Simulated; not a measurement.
# Si on Pb(111): change of the work function, part 2 of 5

How does Si on the fcc site change the work function of Pb(111) as the layer fills?

Plane-wave DFT, PBE, built-in PAW (the session's first sound run).

So far, work function, upper face (eV): step 2 (the clean slab) 3.75.

### Step 3. Adsorbate added, k-mesh 4×4×1, coverage 0.111 ML

System of this step: Si/Pb(111). The cell holds 37 atoms: 36 Pb and 1 Si. Cell: a = 10.501 Å, b = 10.501 Å, c = 28.470 Å, α = 90.0°, β = 90.0°, γ = 60.0°. Vacuum lies along c.

The clean slab as it ended is repeated in the plane and the adsorbate is set on one face; the cell's size fixes the coverage, and the k-mesh shrinks with it to keep the sampling density about even. Adsorbate and upper layers relax, since the dipole depends on the height.

The input, input.yaml:

```yaml
crystal:
  lattice:
    - [10.5005357007, 1.0e-10, 0.0]
    - [5.2502678503, 9.0937306702, 0.0]
    - [0.0, 0.0, 28.4704941664]
  atoms:
    - { symbol: Pb, position: [0.0, 0.0, 0.316116747] }
    - { symbol: Pb, position: [0.1111111111, 0.1111111111, 0.4164972959] }
    - { symbol: Pb, position: [0.2222222222, 0.2222222222, 0.5222009591] }
    - { symbol: Pb, position: [0.0, 0.0, 0.6210695261] }
    - { symbol: Pb, position: [0.0, 0.3333333333, 0.316116747] }
    - { symbol: Pb, position: [0.1111111111, 0.4444444444, 0.4164972959] }
    - { symbol: Pb, position: [0.2222222222, 0.5555555556, 0.5222009591] }
    - { symbol: Pb, position: [0.0, 0.3333333333, 0.6210695261] }
    - { symbol: Pb, position: [0.0, 0.6666666667, 0.316116747] }
    - { symbol: Pb, position: [0.1111111111, 0.7777777778, 0.4164972959] }
    - { symbol: Pb, position: [0.2222222222, 0.8888888889, 0.5222009591] }
    - { symbol: Pb, position: [0.0, 0.6666666667, 0.6210695261] }
    - { symbol: Pb, position: [0.3333333333, 0.0, 0.316116747] }
    - { symbol: Pb, position: [0.4444444444, 0.1111111111, 0.4164972959] }
    - { symbol: Pb, position: [0.5555555556, 0.2222222222, 0.5222009591] }
    - { symbol: Pb, position: [0.3333333333, 0.0, 0.6210695261] }
    - { symbol: Pb, position: [0.3333333333, 0.3333333333, 0.316116747] }
    - { symbol: Pb, position: [0.4444444444, 0.4444444444, 0.4164972959] }
    - { symbol: Pb, position: [0.5555555556, 0.5555555556, 0.5222009591] }
    - { symbol: Pb, position: [0.3333333333, 0.3333333333, 0.6210695261] }
    - { symbol: Pb, position: [0.3333333333, 0.6666666667, 0.316116747] }
    - { symbol: Pb, position: [0.4444444444, 0.7777777778, 0.4164972959] }
    - { symbol: Pb, position: [0.5555555556, 0.8888888889, 0.5222009591] }
    - { symbol: Pb, position: [0.3333333333, 0.6666666667, 0.6210695261] }
    - { symbol: Pb, position: [0.6666666667, 0.0, 0.316116747] }
    - { symbol: Pb, position: [0.7777777778, 0.1111111111, 0.4164972959] }
    - { symbol: Pb, position: [0.8888888889, 0.2222222222, 0.5222009591] }
    - { symbol: Pb, position: [0.6666666667, 0.0, 0.6210695261] }
    - { symbol: Pb, position: [0.6666666667, 0.3333333333, 0.316116747] }
    - { symbol: Pb, position: [0.7777777778, 0.4444444444, 0.4164972959] }
    - { symbol: Pb, position: [0.8888888889, 0.5555555556, 0.5222009591] }
    - { symbol: Pb, position: [0.6666666667, 0.3333333333, 0.6210695261] }
    - { symbol: Pb, position: [0.6666666667, 0.6666666667, 0.316116747] }
    - { symbol: Pb, position: [0.7777777778, 0.7777777778, 0.4164972959] }
    - { symbol: Pb, position: [0.8888888889, 0.8888888889, 0.5222009591] }
    - { symbol: Pb, position: [0.6666666667, 0.6666666667, 0.6210695261] }
    - { symbol: Si, position: [0.1111111111, 0.1111111111, 0.683883253] }
kpoints:
  mp_grid: { grid: [4, 4, 1] }
hamiltonian:
  xc: pbe
scf:
  occupations: { method: fermi_dirac, width: 0.1 }
  convergence: { dr2_threshold: 1.0e-08 }
efield:
  axis: 3
  dipole_correction: true
  ramp_position: 0.97
  ramp_width: 0.06
relax:
  f_tol: 0.02
  max_steps: 60
  constraints:
    - { sites: [0, 1, 4, 5, 8, 9, 12, 13, 16, 17, 20, 21, 24, 25, 28, 29, 32, 33] }
output:
  bader: true
  write_potential: true
  write_density: true
  volumetric_format: npy
```

Command:

```sh
dft run input.yaml --threads 4 --pin off --max-ram 12288MiB --backend cpu --events-out ev --progress --plain --runs-dir out
```

Numbers of over 12 decimals in the logs are rounded to 6 here.

The program printed:

```text
[...]
Crystal: 37 atoms, lattice volume = 2718.620 Å³
Basis set: ecut = 420 eV, 53213 PW (Γ), exchange–correlation on 144×144×384 points (8 copies of the dense FFT grid, shifted against one another)
Bands: 305, of which v1, the nominal top of the filled ones, is band 254 counted from 1 (253 counted from 0)
Symmetry: 6 space group operations
[...]
k-points: 4 of 16 (time reversal used)
[...]
SCF iter   1: F=—  HF=-429262.252394 eV  |F-HF|=—  |Δ(HF+E_count)|=         —  Δρ=1.28e-3  dr2=7.06e-1  ethr=1.77e-3  p=-0.150 e·Å  D=-1.00e-2 V/Å  ΔV_dip=0.29 eV  dr2_dipole=3.15e-1  V_vac-E_F(+/−)=4.01/3.72 eV  ⟨swp⟩=7.5  Hψ=4898  notcnv=0  defer=14
[...]
SCF iter   8: F=-429262.231846 eV  HF=-429262.231846 eV  |F-HF|=1.91e-8  |Δ(HF+E_count)|=   4.79e-8  Δρ=3.25e-7  dr2=3.15e-9  ethr=1.97e-12  p=-0.190 e·Å  D=-1.27e-2 V/Å  ΔV_dip=0.36 eV  dr2_dipole=8.81e-12  V_vac-E_F(+/−)=4.14/3.78 eV  ⟨swp⟩=9.0  Hψ=9590  notcnv=0
SCF 1 converged in 8 iterations: F = -429262.231846 eV  dr2 = 3.15e-9
[...]
relax step   1: F+E_penalty+E_count = -429262.23184561 eV  Δ(F+E_penalty+E_count) = +0.000e0 eV  max|allowed force component| = 7.057e-1 eV/Å  Δτ_max = 0.0000 Å  (8 SCF iters, accepted)
[...]
SCF iter   8: F=-429262.335459 eV  HF=-429262.335459 eV  |F-HF|=1.94e-8  |Δ(HF+E_count)|=   4.78e-8  Δρ=2.25e-7  dr2=1.51e-9  ethr=1.97e-12  p=-0.197 e·Å  D=-1.31e-2 V/Å  ΔV_dip=0.37 eV  dr2_dipole=3.11e-14  V_vac-E_F(+/−)=4.14/3.77 eV  ⟨swp⟩=10.0  Hψ=8326  notcnv=0
SCF 2 converged in 8 iterations: F = -429262.335459 eV  dr2 = 1.51e-9
[...]
relax step   2: F+E_penalty+E_count = -429262.33545900 eV  Δ(F+E_penalty+E_count) = -1.036e-1 eV  max|allowed force component| = 1.118e-1 eV/Å  Δτ_max = 0.1521 Å  (8 SCF iters, accepted)
SCF iter   1: F=—  HF=-429262.342105 eV  |F-HF|=—  |Δ(HF+E_count)|=         —  Δρ=2.68e-4  dr2=2.50e-3  ethr=6.91e-6  p=-0.197 e·Å  D=-1.31e-2 V/Å  ΔV_dip=0.37 eV  dr2_dipole=2.43e-5  V_vac-E_F(+/−)=4.14/3.76 eV  ⟨swp⟩=5.0  Hψ=2795  notcnv=0  defer=29
[...]
SCF iter   7: F=-429262.342884 eV  HF=-429262.342884 eV  |F-HF|=7.22e-9  |Δ(HF+E_count)|=   6.58e-8  Δρ=2.07e-7  dr2=1.35e-9  ethr=1.97e-12  p=-0.201 e·Å  D=-1.34e-2 V/Å  ΔV_dip=0.38 eV  dr2_dipole=1.81e-12  V_vac-E_F(+/−)=4.14/3.76 eV  ⟨swp⟩=10.2  Hψ=8786  notcnv=0
SCF 3 converged in 7 iterations: F = -429262.342884 eV  dr2 = 1.35e-9
relax step   3: F+E_penalty+E_count = -429262.34288419 eV  Δ(F+E_penalty+E_count) = -7.425e-3 eV  max|allowed force component| = 3.844e-2 eV/Å  Δτ_max = 0.0524 Å  (7 SCF iters, accepted)
[...]
relax step   4: F+E_penalty+E_count = -429262.34551374 eV  Δ(F+E_penalty+E_count) = -2.630e-3 eV  max|allowed force component| = 3.737e-2 eV/Å  Δτ_max = 0.0779 Å  (7 SCF iters, accepted)
SCF iter   1: F=—  HF=-429262.345988 eV  |F-HF|=—  |Δ(HF+E_count)|=         —  Δρ=1.29e-4  dr2=2.01e-3  ethr=2.86e-6  p=-0.208 e·Å  D=-1.39e-2 V/Å  ΔV_dip=0.39 eV  dr2_dipole=5.18e-4  V_vac-E_F(+/−)=4.16/3.76 eV  ⟨swp⟩=5.0  Hψ=3039  notcnv=0  defer=29
[...]
SCF iter   6: F=-429262.347040 eV  HF=-429262.347040 eV  |F-HF|=5.59e-9  |Δ(HF+E_count)|=   8.61e-8  Δρ=3.62e-7  dr2=6.41e-9  ethr=1.97e-12  p=-0.208 e·Å  D=-1.38e-2 V/Å  ΔV_dip=0.39 eV  dr2_dipole=2.51e-10  V_vac-E_F(+/−)=4.15/3.76 eV  ⟨swp⟩=10.0  Hψ=8568  notcnv=0
SCF 5 converged in 6 iterations: F = -429262.347040 eV  dr2 = 6.41e-9
relax step   5: F+E_penalty+E_count = -429262.34704009 eV  Δ(F+E_penalty+E_count) = -1.526e-3 eV  max|allowed force component| = 8.653e-3 eV/Å  Δτ_max = 0.0279 Å  (6 SCF iters, accepted)
NSCF: frozen V_eff on 4 k-points
[...]
SCF converged after 6 iterations
Free energy (F): -429262.347040 eV
[...]
Internal energy: -429261.725540 eV  (E = F + TS)
E sigma→0 (E₀):  -429262.036290 eV
Entropy (-TS):   -0.621500 eV (-16.797 meV/atom)
Fermi energy:    2.112788 eV
Dipole field:    D = -0.013831 V/Å  (p = -0.207800 e·Å, saw-weighted, corrected)
Work function:   Φ+ = 4.1547 eV   Φ− = 3.7609 eV
[...]
--- Forces (eV/Å), atoms counted from 1 ---
  atom   1  Pb    -0.00537619    -0.00310394     0.05431757
  atom   2  Pb     0.00000000    -0.00000000    -0.05470454
  atom   3  Pb     0.00101568     0.00058640     0.00537993
  atom   4  Pb    -0.00174814    -0.00100929    -0.00804564
  atom   5  Pb    -0.00000000     0.00620789     0.05431757
  atom   6  Pb     0.00678051     0.00884606    -0.06279000
  atom   7  Pb     0.00158218    -0.00091347     0.00045286
  atom   8  Pb    -0.00000000     0.00201858    -0.00804564
  atom   9  Pb     0.02353753    -0.01358940     0.05942595
  atom  10  Pb    -0.00427066    -0.01029512    -0.06279000
  atom  11  Pb     0.00000000    -0.00117280     0.00537993
  atom  12  Pb    -0.00208810     0.00120556    -0.00087748
  atom  13  Pb     0.00537619    -0.00310394     0.05431757
  atom  14  Pb     0.01105116     0.00144906    -0.06279000
  atom  15  Pb    -0.00000000     0.00182694     0.00045286
  atom  16  Pb     0.00174814    -0.00100929    -0.00804564
  atom  17  Pb     0.00703302     0.00406052     0.04121968
  atom  18  Pb     0.00000000    -0.00000000    -0.06472452
  atom  19  Pb    -0.00158218    -0.00091347     0.00045286
  atom  20  Pb    -0.00176343    -0.00101812     0.00127722
  atom  21  Pb     0.00000000    -0.00812103     0.04121968
  atom  22  Pb     0.00427066    -0.01029512    -0.06279000
  atom  23  Pb    -0.00105353     0.00060825     0.00865260
  atom  24  Pb    -0.00000000     0.00203624     0.00127722
  atom  25  Pb    -0.00000000     0.02717880     0.05942595
  atom  26  Pb    -0.01105116     0.00144906    -0.06279000
  atom  27  Pb    -0.00101568     0.00058640     0.00537993
  atom  28  Pb     0.00000000    -0.00241113    -0.00087748
  atom  29  Pb    -0.00703302     0.00406052     0.04121968
  atom  30  Pb    -0.00678051     0.00884606    -0.06279000
  atom  31  Pb     0.00000000    -0.00121651     0.00865260
  atom  32  Pb     0.00176343    -0.00101812     0.00127722
  atom  33  Pb    -0.02353753    -0.01358940     0.05942595
  atom  34  Pb     0.00000000    -0.00000000     0.01490349
  atom  35  Pb     0.00105353     0.00060825     0.00865260
  atom  36  Pb     0.00208810     0.00120556    -0.00087748
  atom  37  Si     0.00000000    -0.00000000    -0.00415580
  max |Σ_I F_I| component: 1.33e-5 eV/Å
--- Band table (eV) ---
  k-point 0: bands = [... 250 lower, 1.5151, 1.5151, 1.5950, 1.5950, 1.6179, 1.6779, 1.6779, 1.7608, ... 47 higher]
  k-point 1: bands = [... 250 lower, 1.6431, 1.6947, 1.7004, 1.7991, 1.9368, 1.9829, 2.0936, 2.1269, ... 47 higher]
  k-point 2: bands = [... 250 lower, 2.0479, 2.1660, 2.3542, 2.5263, 2.5901, 2.6263, 2.7277, 2.7335, ... 47 higher]
  k-point 3: bands = [... 250 lower, 1.9707, 2.0819, 2.3327, 2.4213, 2.5143, 2.6279, 2.6911, 2.7916, ... 47 higher]
--- Relaxed structure (5 steps of the walk, 5 accepted, 0 SCFs on fresh bases) ---
  F+E_penalty+E_count = -429262.34704009 eV   max|allowed force component| = 8.653e-3 eV/Å
  atoms:
    - { symbol: Pb, position: [1.1111113280699722e-11, 1.111111328069972e-11, 0.316117] }
    - { symbol: Pb, position: [0.111111, 0.111111, 0.416497] }
    - { symbol: Pb, position: [0.221532, 0.221532, 0.526029] }
    - { symbol: Pb, position: [-0.00362465, -0.00362465, 0.628011] }
    - { symbol: Pb, position: [1.1111112030448567e-11, 0.333333, 0.316117] }
    - { symbol: Pb, position: [0.111111, 0.444444, 0.416497] }
    - { symbol: Pb, position: [0.221173, 0.556080, 0.523065] }
    - { symbol: Pb, position: [-0.00362465, 0.340583, 0.628011] }
    - { symbol: Pb, position: [-2.2222168549745902e-11, 0.666667, 0.316117] }
    - { symbol: Pb, position: [0.111111, 0.777778, 0.416497] }
    - { symbol: Pb, position: [0.221532, 0.890269, 0.526029] }
    - { symbol: Pb, position: [0.00081246, 0.666260, 0.620669] }
    - { symbol: Pb, position: [0.333333, 1.1111113280699718e-11, 0.316117] }
    - { symbol: Pb, position: [0.444444, 0.111111, 0.416497] }
    - { symbol: Pb, position: [0.556080, 0.221173, 0.523065] }
    - { symbol: Pb, position: [0.340583, -0.00362465, 0.628011] }
    - { symbol: Pb, position: [0.333333, 0.333333, 0.316117] }
    - { symbol: Pb, position: [0.444444, 0.444444, 0.416497] }
    - { symbol: Pb, position: [0.556080, 0.556080, 0.523065] }
    - { symbol: Pb, position: [0.333713, 0.333713, 0.623169] }
    - { symbol: Pb, position: [0.333333, 0.666667, 0.316117] }
    - { symbol: Pb, position: [0.444444, 0.777778, 0.416497] }
    - { symbol: Pb, position: [0.557462, 0.887936, 0.520752] }
    - { symbol: Pb, position: [0.333713, 0.665908, 0.623169] }
    - { symbol: Pb, position: [0.666667, -2.2222204306928896e-11, 0.316117] }
    - { symbol: Pb, position: [0.777778, 0.111111, 0.416497] }
    - { symbol: Pb, position: [0.890269, 0.221532, 0.526029] }
    - { symbol: Pb, position: [0.666260, 0.00081246, 0.620669] }
    - { symbol: Pb, position: [0.666667, 0.333333, 0.316117] }
    - { symbol: Pb, position: [0.777778, 0.444444, 0.416497] }
    - { symbol: Pb, position: [0.887936, 0.557462, 0.520752] }
    - { symbol: Pb, position: [0.665908, 0.333713, 0.623169] }
    - { symbol: Pb, position: [0.666667, 0.666667, 0.316117] }
    - { symbol: Pb, position: [0.777778, 0.777778, 0.416497] }
    - { symbol: Pb, position: [0.887936, 0.887936, 0.520752] }
    - { symbol: Pb, position: [0.666260, 0.666260, 0.620669] }
    - { symbol: Si, position: [0.111111, 0.111111, 0.692374] }
--- Bader charges: 37 sites ---
  site symbol  charge [e]  shift [e]
     0     Pb     -0.0088     0.0000
     1     Pb      0.0082     0.0000
     2     Pb      0.0082     0.0000
     3     Pb     -0.0155     0.0004
     4     Pb     -0.0088     0.0000
     5     Pb      0.0090     0.0000
     6     Pb     -0.0125     0.0000
     7     Pb     -0.0155     0.0004
     8     Pb      0.0005     0.0000
     9     Pb      0.0090     0.0000
    10     Pb      0.0082     0.0000
    11     Pb      0.0258     0.0000
    12     Pb     -0.0088     0.0000
    13     Pb      0.0090     0.0000
    14     Pb     -0.0125     0.0000
    15     Pb     -0.0156     0.0004
    16     Pb     -0.0009     0.0000
    17     Pb      0.0040     0.0000
    18     Pb     -0.0125     0.0000
    19     Pb      0.0232     0.0000
    20     Pb     -0.0009     0.0000
    21     Pb      0.0091     0.0000
    22     Pb      0.0177     0.0000
    23     Pb      0.0232     0.0000
    24     Pb      0.0005     0.0000
    25     Pb      0.0090     0.0000
    26     Pb      0.0082     0.0000
    27     Pb      0.0258     0.0000
    28     Pb     -0.0009     0.0000
    29     Pb      0.0090     0.0000
    30     Pb      0.0177     0.0000
    31     Pb      0.0232     0.0000
    32     Pb      0.0005     0.0000
    33     Pb     -0.0083     0.0000
    34     Pb      0.0177     0.0000
    35     Pb      0.0258     0.0000
    36     Si     -0.1712     0.0013
  estimated error of the sums over rays = 2.8e-4 e
```

Elapsed: 10 min, on 4 threads of Arm Neoverse V1, shared host; peak memory 7.9 GiB; 41 min of CPU time.

The steps of the relaxation:

| step | energy less that of the first step (eV) | largest force component (eV/Å) |
| --- | --- | --- |
| 1 | 0.0000 | 0.7057 |
| 2 | -0.1036 | 0.1118 |
| 3 | -0.1110 | 0.0384 |
| 4 | -0.1137 | 0.0374 |
| 5 | -0.1152 | 0.0087 |

Forces are held to the 6 operations that the run works with; a distortion that breaks them can't arise in this run.

The atoms that moved most (Å):

| atom | dx | dy | dz | length |
| --- | --- | --- | --- | --- |
| Si37 | 0.000 | 0.000 | 0.242 | 0.242 |
| Pb4 | -0.057 | -0.033 | 0.198 | 0.208 |
| Pb16 | 0.057 | -0.033 | 0.198 | 0.208 |
| Pb8 | 0.000 | 0.066 | 0.198 | 0.208 |
| Pb3 | -0.011 | -0.006 | 0.109 | 0.110 |
| Pb27 | 0.011 | -0.006 | 0.109 | 0.110 |
| Pb11 | 0.000 | 0.013 | 0.109 | 0.110 |
| Pb24 | 0.000 | -0.007 | 0.060 | 0.060 |

The relaxed structure:

```cif
data_structure
_symmetry_space_group_name_H-M 'P 1'
_symmetry_Int_Tables_number 1
_cell_length_a 10.5005
_cell_length_b 10.5005
_cell_length_c 28.4705
_cell_angle_alpha 90.000
_cell_angle_beta 90.000
_cell_angle_gamma 60.000
_cell_volume 2718.62
loop_
_atom_site_label
_atom_site_type_symbol
_atom_site_fract_x
_atom_site_fract_y
_atom_site_fract_z
_atom_site_occupancy
Pb1 Pb 0.00000 0.00000 0.31612 1
Pb2 Pb 0.11111 0.11111 0.41650 1
Pb3 Pb 0.22153 0.22153 0.52603 1
Pb4 Pb 0.99638 0.99638 0.62801 1
Pb5 Pb 0.00000 0.33333 0.31612 1
Pb6 Pb 0.11111 0.44444 0.41650 1
Pb7 Pb 0.22117 0.55608 0.52306 1
Pb8 Pb 0.99638 0.34058 0.62801 1
Pb9 Pb 0.00000 0.66667 0.31612 1
Pb10 Pb 0.11111 0.77778 0.41650 1
Pb11 Pb 0.22153 0.89027 0.52603 1
Pb12 Pb 0.00081 0.66626 0.62067 1
Pb13 Pb 0.33333 0.00000 0.31612 1
Pb14 Pb 0.44444 0.11111 0.41650 1
Pb15 Pb 0.55608 0.22117 0.52306 1
Pb16 Pb 0.34058 0.99638 0.62801 1
Pb17 Pb 0.33333 0.33333 0.31612 1
Pb18 Pb 0.44444 0.44444 0.41650 1
Pb19 Pb 0.55608 0.55608 0.52306 1
Pb20 Pb 0.33371 0.33371 0.62317 1
Pb21 Pb 0.33333 0.66667 0.31612 1
Pb22 Pb 0.44444 0.77778 0.41650 1
Pb23 Pb 0.55746 0.88794 0.52075 1
Pb24 Pb 0.33371 0.66591 0.62317 1
Pb25 Pb 0.66667 0.00000 0.31612 1
Pb26 Pb 0.77778 0.11111 0.41650 1
Pb27 Pb 0.89027 0.22153 0.52603 1
Pb28 Pb 0.66626 0.00081 0.62067 1
Pb29 Pb 0.66667 0.33333 0.31612 1
Pb30 Pb 0.77778 0.44444 0.41650 1
Pb31 Pb 0.88794 0.55746 0.52075 1
Pb32 Pb 0.66591 0.33371 0.62317 1
Pb33 Pb 0.66667 0.66667 0.31612 1
Pb34 Pb 0.77778 0.77778 0.41650 1
Pb35 Pb 0.88794 0.88794 0.52075 1
Pb36 Pb 0.66626 0.66626 0.62067 1
Si37 Si 0.11111 0.11111 0.69237 1
```

Numbers from this step:

```
energy at zero smearing        : -429262.0363 eV
work function, upper face      : 4.155 eV
work function, lower face      : 3.761 eV
dipole along the normal        : -0.2078 e·Å
step between the vacuum levels : 0.3938 eV
```

Running mean over 2.858 Å of the planar mean; the ramp of the sawtooth is left out. Table of electron's electrostatic potential energy less the Fermi level by z:

z (Å), electron's electrostatic potential energy less the Fermi level (eV) and a bar from the least value:
```
        4       3.76 #############################
        5       3.75 #############################
        6       3.61 ############################
        7       1.94 #######################
        8      -3.19 #######
        9      -5.37 
       10      -5.49 
       11      -5.51 
       12      -5.44 
       13      -4.65 ###
       14      -4.82 ##
       15      -5.45 
       16      -5.44 
       17      -5.39 
       18      -5.33 #
       19      -2.44 ##########
       20       2.31 ########################
       21       3.58 ############################
       22       4.08 ##############################
       23       4.15 ##############################
       24       4.15 ##############################
       25       4.15 ##############################
```

The relaxation took 5 steps and lowered the energy by 0.12 eV; the largest force on the free atoms ends at 0.0087 eV/Å.

The covered face has 4.15 eV, +0.41 eV against the clean one; the bare back face has moved by +0.02 eV, a measure of how thin the slab is.

(Continued in part 3 of 5.)

[Logs are printed without paths, hosts, clocks, repeated set-up lines and the standing remarks that a program may print on its own settings, such as how far it seeks lower states.]

[Hosts, paths, dates, database ids (printed as entryN), source tags and the programs' standing remarks are cut or masked in the printed files.]

[Maps of the electrostatic potential energy from the program leave out the sawtooth potential of an applied field or a dipole correction, so their vacuum need not be flat; planar profiles and work functions include it.]
